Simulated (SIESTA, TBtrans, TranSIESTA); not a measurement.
# Green-function transport: 11 atomic layers of Ge(001), Ge-terminated, between Pd(100) leads (relaxed at zero bias, lead layers held), part 3 of 4

Which level of theory is enough for the transmission of 11 atomic layers of Ge(001), Ge-terminated, between Pd(100) leads (relaxed at zero bias, lead layers held)? The current runs along the third cell vector; the first and last atoms are layers of the leads.

SIESTA 5.4.2, TranSIESTA 5.4.2 and TBtrans 5.4.2; PBE, numerical atomic orbitals (DZP), PseudoDojo norm-conserving files converted to PSML; other levels are named step by step (the session's first sound run).

So far. Step 4 (The junction at zero bias): The cycle met its tolerances with 335 electrons missing, so this case is not a sound solution and its transmission is not used. The charge balance is the check that shows it. Step 5 (Self-consistent junction, 0 V, case periodic cell): Counted from each run's Fermi level, the end layer's on-site energies lie 0.011 eV from those of the bulk electrode, a small step on average.

In doubt: a PseudoDojo file used here is known to give poor structures and forces (steps 6, 7, 8), which bears on pressures, cells, forces and phonons.

## (6) T(E) at 0 V

This step: PBE, numerical atomic orbitals (DZP), PseudoDojo norm-conserving files converted to PSML; Hamiltonian of the periodic cell between leads' self-energies (TBtrans 5.4.2).

T(E) comes from the Green function of the saved Hamiltonian with both leads attached, energy by energy.

Input file TBT.fdf:

```
TS.Voltage 0 eV
TBT.HS DEV.TSHS
%block TBT.k
  14 0 0 0.0
  0 14 0 0.0
  0 0 1 0.0
%endblock TBT.k
%block TBT.Contour.line
  from -0.62 eV to 0.62 eV
  delta 0.04 eV
  method mid-rule
%endblock TBT.Contour.line
TBT.T.Bulk true
TBT.DOS.Gf true
TBT.T.Eig 0
TBT.Elecs.Eta 0.0001 eV
%include DEV.fdf
```

Run with:

```sh
OMP_NUM_THREADS=1 mpirun -n 4 tbtrans TBT.fdf > periodic.tbt0.out
```

Log:

```text
[set-up: chosen lines alone; mixer, timer, moment and ruler lines and repeats of a warning are left out throughout]
                           *  WELCOME TO TBtrans  *
reinit: Reading from file TBT.fdf
reinit: System Label: DEV
tbt: Number of transport k-points = 100
tbt: Electronic temperature (reference)             =  300.0000 K
tbt: No applied bias
tbt:           >> Electrodes <<
tbt: >> Left
tbt:   Chemical shift                               =    0.000000 eV
tbt:   Electronic temperature                       =  300.000000 K
tbt:   Electrode self-energy imaginary Eta          =  0.1000E-03 eV
tbt: >> Right
tbt:   Chemical shift                               =    0.000000 eV
tbt:   Electronic temperature                       =  300.000000 K
tbt:   Electrode self-energy imaginary Eta          =  0.1000E-03 eV
ts:              >> TBtrans contour <<
 Left principal cell is perfect!
 Right principal cell is perfect!
Region (21): [A]-device
  [ 9 -- 29 ]
  [ 1 -- 8 ]
  [ 9 -- 14 ]
  [ 30 -- 37 ]
  [ 23 -- 29 ]
Region (5): [TRI] device region
tbt: [memory] sum of electrode and sparse: 16.700 MB
tbt: Estimated file size of DEV.TBT.nc: 8.229 MB
[...]
Currents (ensure entire Fermi function window):
Left -> Right, V [V] / I [A]:  0.00000     V /  0.00000     A
Left -> Right, V [V] / P [W]:  0.00000     V /  0.00000     W
```

Run time: 5 min. Hardware: 4 MPI ranks of Arm Neoverse V1, shared host; peak memory 0.25 GiB.

Numbers from this step:

- transmission at the Fermi level: 0.1796
- open channels of the lead: 3.163
- conductance: 0.1757 G₀
- conductance per area: 8.77e13 S/m²

One spin. The transmission by energy, zero at the Fermi level:

| energy (eV) | transmission |
| --- | --- |
| -0.600 | 0.214 |
| -0.560 | 0.215 |
| -0.520 | 0.200 |
| -0.480 | 0.193 |
| -0.440 | 0.206 |
| -0.400 | 0.200 |
| -0.360 | 0.197 |
| -0.320 | 0.193 |
| -0.280 | 0.214 |
| -0.240 | 0.190 |
| -0.200 | 0.193 |
| -0.160 | 0.186 |
| -0.120 | 0.205 |
| -0.080 | 0.206 |
| -0.040 | 0.182 |
| 0.000 | 0.180 |
| 0.040 | 0.158 |
| 0.080 | 0.163 |
| 0.120 | 0.154 |
| 0.160 | 0.127 |
| 0.200 | 0.101 |
| 0.240 | 0.0872 |
| 0.280 | 0.0834 |
| 0.320 | 0.0865 |
| 0.360 | 0.0748 |
| 0.400 | 0.0730 |
| 0.440 | 0.0761 |
| 0.480 | 0.0916 |
| 0.520 | 0.103 |
| 0.560 | 0.119 |
| 0.600 | 0.116 |

At the mean Fermi level; k in fractions of b1, b2. Transmission by k, the first 40 of 100 rows:

| k1 | k2 | weight | t |
| --- | --- | --- | --- |
| -0.4286 | 0 | 0.0102 | 0.3523 |
| -0.3571 | 0 | 0.0102 | 0.3781 |
| -0.2857 | 0 | 0.0102 | 0.1818 |
| -0.2143 | 0 | 0.0102 | 0.2722 |
| -0.1429 | 0 | 0.0102 | 0.2055 |
| -0.07143 | 0 | 0.0102 | 0.8522 |
| 0 | 0 | 0.005102 | 0.7709 |
| 0.5 | 0 | 0.005102 | 0.4764 |
| -0.4286 | 0.07143 | 0.0102 | 0.2629 |
| -0.3571 | 0.07143 | 0.0102 | 0.1932 |
| -0.2857 | 0.07143 | 0.0102 | 0.3805 |
| -0.2143 | 0.07143 | 0.0102 | 0.5066 |
| -0.1429 | 0.07143 | 0.0102 | 0.4914 |
| -0.07143 | 0.07143 | 0.0102 | 1.358 |
| 0 | 0.07143 | 0.0102 | 0.8766 |
| 0.07143 | 0.07143 | 0.0102 | 1.358 |
| 0.1429 | 0.07143 | 0.0102 | 0.4914 |
| 0.2143 | 0.07143 | 0.0102 | 0.5066 |
| 0.2857 | 0.07143 | 0.0102 | 0.3805 |
| 0.3571 | 0.07143 | 0.0102 | 0.1932 |
| 0.4286 | 0.07143 | 0.0102 | 0.2629 |
| 0.5 | 0.07143 | 0.0102 | 0.4219 |
| -0.4286 | 0.1429 | 0.0102 | 0.006184 |
| -0.3571 | 0.1429 | 0.0102 | 0.008761 |
| -0.2857 | 0.1429 | 0.0102 | 0.009396 |
| -0.2143 | 0.1429 | 0.0102 | 0.08809 |
| -0.1429 | 0.1429 | 0.0102 | 0.4114 |
| -0.07143 | 0.1429 | 0.0102 | 0.4699 |
| 0 | 0.1429 | 0.0102 | 0.2066 |
| 0.07143 | 0.1429 | 0.0102 | 0.4699 |
| 0.1429 | 0.1429 | 0.0102 | 0.4114 |
| 0.2143 | 0.1429 | 0.0102 | 0.08809 |
| 0.2857 | 0.1429 | 0.0102 | 0.009396 |
| 0.3571 | 0.1429 | 0.0102 | 0.008761 |
| 0.4286 | 0.1429 | 0.0102 | 0.006184 |
| 0.5 | 0.1429 | 0.0102 | 0.01394 |
| -0.4286 | 0.2143 | 0.0102 | 2.72e-4 |
| -0.3571 | 0.2143 | 0.0102 | 3.14e-4 |
| -0.2857 | 0.2143 | 0.0102 | 0.007959 |
| -0.2143 | 0.2143 | 0.0102 | 0.00677 |

Mulliken DOS an atom, one spin over height of the atomic layer and energy from the Fermi level.

Values in states/eV, 22 rows by 16 columns, each cell a mean:
```
5.48 0.04 0.14 0.10 0.07 0.06 0.04 0.04 0.04 0.05 0.07 0.09 0.15 0.18 0.17 0.13
1.82 0.09 0.14 0.09 0.07 0.05 0.04 0.04 0.04 0.05 0.07 0.09 0.14 0.18 0.17 0.15
3.92 0.02 0.11 0.09 0.06 0.05 0.03 0.03 0.03 0.05 0.06 0.09 0.13 0.18 0.18 0.17
1.84 0.07 0.11 0.08 0.06 0.04 0.03 0.03 0.03 0.04 0.06 0.08 0.12 0.17 0.16 0.14
1.58 0.09 0.12 0.09 0.06 0.05 0.04 0.04 0.04 0.05 0.06 0.09 0.12 0.16 0.14 0.12
1.55 0.08 0.10 0.08 0.06 0.04 0.03 0.03 0.03 0.04 0.06 0.08 0.11 0.15 0.14 0.12
1.84 0.09 0.11 0.08 0.06 0.04 0.03 0.03 0.03 0.04 0.06 0.08 0.11 0.17 0.62 0.18
2.08 0.14 0.16 0.20 0.09 0.10 0.06 0.07 0.06 0.10 0.09 0.21 0.17 0.22 0.73 0.53
1.90 0.13 0.13 0.15 0.07 0.06 0.04 0.04 0.04 0.06 0.07 0.15 0.14 0.21 0.41 0.56
2.51 0.16 0.14 0.18 0.07 0.07 0.05 0.05 0.05 0.07 0.09 0.22 0.19 0.40 1.11 1.19
3.47 0.14 0.13 0.19 0.07 0.06 0.05 0.04 0.05 0.06 0.07 0.18 0.14 0.30 0.78 1.15
4.98 0.25 0.13 0.19 0.07 0.06 0.05 0.04 0.05 0.06 0.07 0.18 0.13 0.40 0.88 1.34
5.38 0.42 0.12 0.19 0.08 0.08 0.06 0.06 0.07 0.08 0.09 0.19 0.14 1.01 1.33 1.78
4.33 0.38 0.13 0.18 0.09 0.07 0.06 0.05 0.06 0.07 0.09 0.18 0.14 0.56 1.32 1.98
4.14 0.43 0.12 0.16 0.09 0.07 0.06 0.04 0.06 0.07 0.09 0.17 0.13 0.61 1.28 1.75
5.79 0.64 0.12 0.18 0.10 0.08 0.08 0.06 0.07 0.08 0.10 0.18 0.12 0.71 1.29 1.43
5.52 0.56 0.11 0.19 0.11 0.09 0.08 0.06 0.08 0.09 0.11 0.20 0.12 0.69 1.26 1.28
3.52 0.47 0.11 0.18 0.11 0.09 0.09 0.06 0.09 0.09 0.11 0.19 0.11 0.61 1.16 1.14
3.51 0.58 0.14 0.27 0.13 0.11 0.12 0.07 0.11 0.11 0.13 0.26 0.14 0.72 1.27 1.17
3.27 0.53 0.12 0.21 0.11 0.09 0.08 0.06 0.08 0.09 0.11 0.20 0.13 0.64 1.15 0.98
3.04 0.54 0.12 0.20 0.12 0.09 0.10 0.07 0.10 0.09 0.12 0.20 0.13 0.65 1.15 0.84
3.04 0.55 0.14 0.23 0.11 0.09 0.09 0.06 0.09 0.09 0.11 0.23 0.14 0.66 1.14 0.85
```
Columns: height of the atomic layer (Å) from 8.87 to 33.2 (not evenly spaced); rows upwards: energy from the Fermi level (eV) from -0.6 to 0.6.

One spin. Table of open channels of the lead by energy, zero at the Fermi level:

| energy (eV) | open channels of the lead |
| --- | --- |
| -0.600 | 4.65 |
| -0.560 | 4.42 |
| -0.520 | 4.45 |
| -0.480 | 4.57 |
| -0.440 | 4.55 |
| -0.400 | 4.77 |
| -0.360 | 4.65 |
| -0.320 | 4.73 |
| -0.280 | 4.79 |
| -0.240 | 4.61 |
| -0.200 | 4.65 |
| -0.160 | 4.95 |
| -0.120 | 4.61 |
| -0.080 | 4.26 |
| -0.040 | 3.65 |
| 0.000 | 3.16 |
| 0.040 | 2.69 |
| 0.080 | 2.27 |
| 0.120 | 1.98 |
| 0.160 | 1.98 |
| 0.200 | 1.68 |
| 0.240 | 1.47 |
| 0.280 | 1.19 |
| 0.320 | 1.19 |
| 0.360 | 1.19 |
| 0.400 | 1.23 |
| 0.440 | 1.31 |
| 0.480 | 1.31 |
| 0.520 | 1.31 |
| 0.560 | 1.29 |
| 0.600 | 1.29 |

One spin; device region. Table of density of states, device by energy, zero at the Fermi level; read off at these points:

| energy (eV) | density of states, device (states/eV) |
| --- | --- |
| -0.600 | 13.9 |
| -0.560 | 13.8 |
| -0.520 | 13.8 |
| -0.480 | 14.1 |
| -0.440 | 16.5 |
| -0.400 | 15.5 |
| -0.360 | 14.7 |
| -0.320 | 17.4 |
| -0.280 | 25.1 |
| -0.240 | 18.2 |
| -0.200 | 17.2 |
| -0.160 | 18.0 |
| -0.120 | 18.5 |
| -0.080 | 22.0 |
| -0.040 | 18.2 |
| 0.000 | 14.0 |
| 0.040 | 12.0 |
| 0.080 | 13.2 |
| 0.120 | 7.82 |
| 0.160 | 6.88 |
| 0.200 | 9.35 |
| 0.240 | 7.47 |
| 0.280 | 4.83 |
| 0.320 | 4.70 |
| 0.360 | 4.94 |
| 0.400 | 4.96 |
| 0.440 | 5.86 |
| 0.480 | 10.9 |
| 0.520 | 5.95 |
| 0.560 | 5.17 |
| 0.600 | 15.3 |

The conductance is 0.176 G0. The layers next to the electrodes carry up to 12 times the density of states of their neighbours, as a mean over the energy window, which a clean join to the bulk electrodes would not give, so these densities of states aren't the junction's own. In two junctions of this kind that were run again with their own Hamiltonian in the electrode layers, the excess vanished and the conductance moved by 4 and 5 % (one of them with a smaller broadening too); single k-points can move more. By hand: With G0 = 2e²/h = 77.48 µS, G = 0.176 × 77.48 µS = 13.6 µS, a resistance of 73.5 kΩ a cell. Per area that is a resistance of 0.0114 Ω µm², or 10.8 fΩ m² once the contact resistance of the lead's 3.189 channels (thermal mean) is taken off.

## (7) The junction at zero bias, case basis SZP, periodic cell

This step: PBE, numerical atomic orbitals (SZP), PseudoDojo norm-conserving files converted to PSML; periodic run of the junction (SIESTA 5.4.2).

Changed here: basis SZP, periodic cell. A smaller basis is cheaper as a rule and a larger one more complete; the conductance shows what that is worth. The electrode was run again at this level first.

Input file DEV.fdf:

```
SystemLabel DEV
NumberOfAtoms 37
NumberOfSpecies 2
%block ChemicalSpeciesLabel
  1 46 Pd
  2 32 Ge
%endblock ChemicalSpeciesLabel
LatticeConstant 1.0 Ang
%block LatticeVectors
  3.940000 0.000000 0.000000
  0.000000 3.940000 0.000000
  0.000000 0.000000 42.067438
%endblock LatticeVectors
AtomicCoordinatesFormat Ang
%block AtomicCoordinatesAndAtomicSpecies
  0.000000 0.000000 0.985000 1
  1.970000 1.970000 0.985000 1
  1.970000 0.000000 2.955000 1
  0.000000 1.970000 2.955000 1
  0.000000 0.000000 4.925000 1
  1.970000 1.970000 4.925000 1
  1.970000 0.000000 6.895000 1
  0.000000 1.970000 6.895000 1
  0.000000 -0.000000 8.883955 1
  1.970000 1.970000 8.860798 1
  1.970000 0.000000 10.833000 1
  0.000000 1.970000 10.911471 1
  -0.000000 0.000000 12.451842 2
  1.970000 -0.000000 14.116220 2
  1.970000 1.970000 15.603655 2
  -0.000000 1.970000 17.106105 2
  -0.000000 -0.000000 18.575736 2
  1.970000 0.000000 20.048583 2
  1.970000 1.970000 21.521584 2
  0.000000 1.970000 22.991274 2
  -0.000000 0.000000 24.494014 2
  1.970000 0.000000 25.982115 2
  1.970000 1.970000 27.645747 2
  1.970000 0.000000 29.266254 1
  -0.000000 1.970000 29.187688 1
  0.000000 0.000000 31.239906 1
  1.970000 1.970000 31.216229 1
  1.970000 0.000000 33.196864 1
  -0.000000 1.970000 33.211734 1
  0.000000 0.000000 35.172438 1
  1.970000 1.970000 35.172438 1
  1.970000 0.000000 37.142438 1
  0.000000 1.970000 37.142438 1
  0.000000 0.000000 39.112438 1
  1.970000 1.970000 39.112438 1
  1.970000 0.000000 41.082438 1
  0.000000 1.970000 41.082438 1
%endblock AtomicCoordinatesAndAtomicSpecies
XC.Functional GGA
XC.Authors PBE
PAO.BasisSize SZP
PAO.EnergyShift 0.01 Ry
PAO.SplitNorm 0.15
Mesh.Cutoff 300 Ry
ElectronicTemperature 300 K
Spin non-polarized
MaxSCFIterations 200
SCF.MustConverge true
SCF.DM.Tolerance 0.0001
SCF.H.Tolerance 0.001 eV
SCF.Mixer.Method Pulay
SCF.Mixer.Weight 0.05
SCF.Mixer.History 10
WriteMullikenPop 1
%block kgrid.MonkhorstPack
  8 0 0 0.0
  0 8 0 0.0
  0 0 2 0.0
%endblock kgrid.MonkhorstPack
%block TS.Elecs
  Left
  Right
%endblock TS.Elecs
%block TS.Elec.Left
  HS ELEC.TSHS
  DM-init bulk
  chemical-potential Left
  semi-inf-direction -A3
  electrode-position 1
  bulk true
  Eta 0.0001 eV
  Out-of-core true
  tbt.Out-of-core false
%endblock TS.Elec.Left
%block TS.Elec.Right
  HS ELEC.TSHS
  DM-init bulk
  chemical-potential Right
  semi-inf-direction +A3
  electrode-position end -1
  bulk true
  Eta 0.0001 eV
  Out-of-core true
  tbt.Out-of-core false
%endblock TS.Elec.Right
%block TS.ChemPots
  Left
  Right
%endblock TS.ChemPots
%block TS.ChemPot.Left
  mu V/2
  contour.eq
    begin
      C-Left
      T-Left
    end
%endblock TS.ChemPot.Left
%block TS.Contour.C-Left
  part circle
  from -110.0 eV + V/2 to -10 kT + V/2
  points 40
  method g-legendre
%endblock TS.Contour.C-Left
%block TS.Contour.T-Left
  part tail
  from prev to inf
  points 10
  method g-fermi
%endblock TS.Contour.T-Left
%block TS.ChemPot.Right
  mu -V/2
  contour.eq
    begin
      C-Right
      T-Right
    end
%endblock TS.ChemPot.Right
%block TS.Contour.C-Right
  part circle
  from -110.0 eV - V/2 to -10 kT - V/2
  points 40
  method g-legendre
%endblock TS.Contour.C-Right
%block TS.Contour.T-Right
  part tail
  from prev to inf
  points 10
  method g-fermi
%endblock TS.Contour.T-Right
TS.Elecs.Neglect.Principal true
TS.Contours.Eq.Pole 2.5 eV
%block TS.Contours.nEq
  neq
%endblock TS.Contours.nEq
%block TS.Contour.nEq.neq
  part line
  from -|V|/2 - 5 kT to |V|/2 + 5 kT
  delta 0.02 eV
  method mid-rule
%endblock TS.Contour.nEq.neq
Diag.ParallelOverK true
SaveElectrostaticPotential true
DM.UseSaveDM true
SolutionMethod diagon
TS.HS.Save true
```

Run with:

```sh
OMP_NUM_THREADS=1 mpirun -n 4 siesta DEV.fdf > szp.scf0.out
```

Log:

```text
[...]
initatomlists: Number of atoms, orbitals, and projectors:     37   492   666
siesta: k-grid: Number of k-points = 77
Attempting to read DM from file... Failed...
InitMesh: MESH = 48 x 48 x 450 = 1036800
[...]
iscf     Eharris(eV)        E_KS(eV)     FreeEng(eV)     dDmax    Ef(eV) dHmax(eV)
[...]
scf:   32  -122544.502397  -122544.502398  -122544.638735  0.000018 -5.158663  0.002044
   scf:   33  -122544.502387  -122544.502393  -122544.638735  0.000019 -5.158632  0.002607
   scf:   34  -122544.502375  -122544.502384  -122544.638735  0.000028 -5.158572  0.001342
   scf:   35  -122544.502383  -122544.502383  -122544.638735  0.000017 -5.158589  0.000437
[...]
SCF Convergence by DM+H criterion
max |DM_out - DM_in|         :     0.0000165126
max |H_out - H_in|      (eV) :     0.0004372943
SCF cycle converged after 35 iterations
siesta:         Total = -122544.502383
siesta:         Fermi =      -5.158589
Job completed
```

It took 7 min on 4 MPI ranks; peak memory 1.4 GiB.

Counted from each run's Fermi level, the end layer's on-site energies lie 0.019 eV from those of the bulk electrode, a small step on average. The largest force on an atom between the electrode layers is 0.33 eV/Å.

## (8) Transmission at zero bias

This step: PBE, numerical atomic orbitals (SZP), PseudoDojo norm-conserving files converted to PSML; Hamiltonian of the periodic cell between leads' self-energies (TBtrans 5.4.2).

TBT.fdf is that of step 6.

Run with:

```sh
OMP_NUM_THREADS=1 mpirun -n 4 tbtrans TBT.fdf > szp.tbt0.out
```

Log:

```text
[set-up: chosen lines alone; mixer, timer, moment and ruler lines and repeats of a warning are left out throughout]
                           *  WELCOME TO TBtrans  *
reinit: Reading from file TBT.fdf
reinit: System Label: DEV
tbt: Number of transport k-points = 100
tbt: Electronic temperature (reference)             =  300.0000 K
tbt: No applied bias
tbt:           >> Electrodes <<
tbt: >> Left
tbt:   Chemical shift                               =    0.000000 eV
tbt:   Electronic temperature                       =  300.000000 K
[...]
tbt:   Electronic temperature                       =  300.000000 K
tbt:   Electrode self-energy imaginary Eta          =  0.1000E-03 eV
ts:              >> TBtrans contour <<
 Left principal cell is perfect!
 Right principal cell is perfect!
Region (21): [A]-device
  [ 9 -- 29 ]
  [ 1 -- 8 ]
  [ 9 -- 14 ]
  [ 30 -- 37 ]
  [ 23 -- 29 ]
Region (5): [TRI] device region
tbt: [memory] sum of electrode and sparse: 10.555 MB
tbt: Estimated file size of DEV.TBT.nc: 5.863 MB
[...]
Currents (ensure entire Fermi function window):
Left -> Right, V [V] / I [A]:  0.00000     V /  0.00000     A
Left -> Right, V [V] / P [W]:  0.00000     V /  0.00000     W
```

Wall time 1.7 min (4 MPI ranks); peak memory 0.22 GiB.

One spin. Table of transmission by energy, zero at the Fermi level:

energy (eV), transmission and a bar from the least value:
```
   -0.600      0.199 ############################
   -0.560      0.210 ##############################
   -0.480      0.177 #######################
   -0.440      0.197 ###########################
   -0.360      0.194 ###########################
   -0.320      0.185 #########################
   -0.280      0.202 ############################
   -0.240      0.186 #########################
   -0.200      0.184 ########################
   -0.160      0.179 ########################
   -0.080      0.178 #######################
   -0.040      0.171 ######################
    0.000      0.167 #####################
    0.040      0.157 ###################
    0.080      0.153 ##################
    0.160      0.106 ########
    0.200      0.102 #######
    0.240      0.094 #####
    0.320      0.082 ##
    0.360      0.070 
    0.440      0.078 ##
    0.480      0.077 #
    0.560      0.091 ####
    0.600      0.088 ####
```

The conductance is 0.165 G0, 6.0 % under that of the case periodic cell. The thermopower is positive, since T(E) falls through the Fermi level. Per area that is a resistance of 0.0121 Ω µm², or 11.5 fΩ m² once the contact resistance of the lead's 3.059 channels (thermal mean) is taken off.

## (9) The junction at zero bias, case functional LDA, periodic cell

This step: LDA, numerical atomic orbitals (DZP), PseudoDojo norm-conserving files converted to PSML; periodic run of the junction (SIESTA 5.4.2).

Changed here: functional LDA, periodic cell. The functional moves the levels of the channel against the Fermi level. The electrode was run again at this level first.

DEV.fdf, as its differences from that of step 7:

```diff
@@ -53,5 +53,5 @@
 %endblock AtomicCoordinatesAndAtomicSpecies
-XC.Functional GGA
-XC.Authors PBE
-PAO.BasisSize SZP
+XC.Functional LDA
+XC.Authors PW92
+PAO.BasisSize DZP
 PAO.EnergyShift 0.01 Ry
@@ -86,3 +86,3 @@
   Eta 0.0001 eV
-  Out-of-core true
+  Out-of-core false
   tbt.Out-of-core false
@@ -97,3 +97,3 @@
   Eta 0.0001 eV
-  Out-of-core true
+  Out-of-core false
   tbt.Out-of-core false
```

Run with:

```sh
OMP_NUM_THREADS=1 mpirun -n 4 siesta DEV.fdf > lda.scf0.out
```

Log:

```text
[...]
initatomlists: Number of atoms, orbitals, and projectors:     37   692   666
siesta: k-grid: Number of k-points = 77
Attempting to read DM from file... Failed...
InitMesh: MESH = 48 x 48 x 450 = 1036800
[...]
iscf     Eharris(eV)        E_KS(eV)     FreeEng(eV)     dDmax    Ef(eV) dHmax(eV)
[...]
scf:   29  -122155.385940  -122155.385946  -122155.519570  0.000028 -5.094250  0.001643
   scf:   30  -122155.385934  -122155.385940  -122155.519570  0.000024 -5.094209  0.001687
   scf:   31  -122155.385932  -122155.385936  -122155.519570  0.000013 -5.094187  0.001378
   scf:   32  -122155.385932  -122155.385934  -122155.519570  0.000025 -5.094156  0.000976
[...]
SCF Convergence by DM+H criterion
max |DM_out - DM_in|         :     0.0000254430
max |H_out - H_in|      (eV) :     0.0009762206
SCF cycle converged after 32 iterations
siesta:         Total = -122155.385934
siesta:         Fermi =      -5.094156
Job completed
```

The job ended after 15 min (4 MPI ranks; peak memory 1.7 GiB).

Counted from each run's Fermi level, the end layer's on-site energies lie 0.010 eV from those of the bulk electrode, a small step on average. The largest force on an atom between the electrode layers is 0.34 eV/Å.

(Part 3 of 4 ends here.)

[Logs are printed without paths, hosts, clocks, repeated set-up lines and the standing remarks that a program may print on its own settings, such as how far it seeks lower states.]

[Hosts, paths, dates, database ids (printed as entryN), source tags and the programs' standing remarks are cut or masked in the printed files.]

[The hand estimate by Mott's formula is printed only where it lies within 25 % of the full integral.]
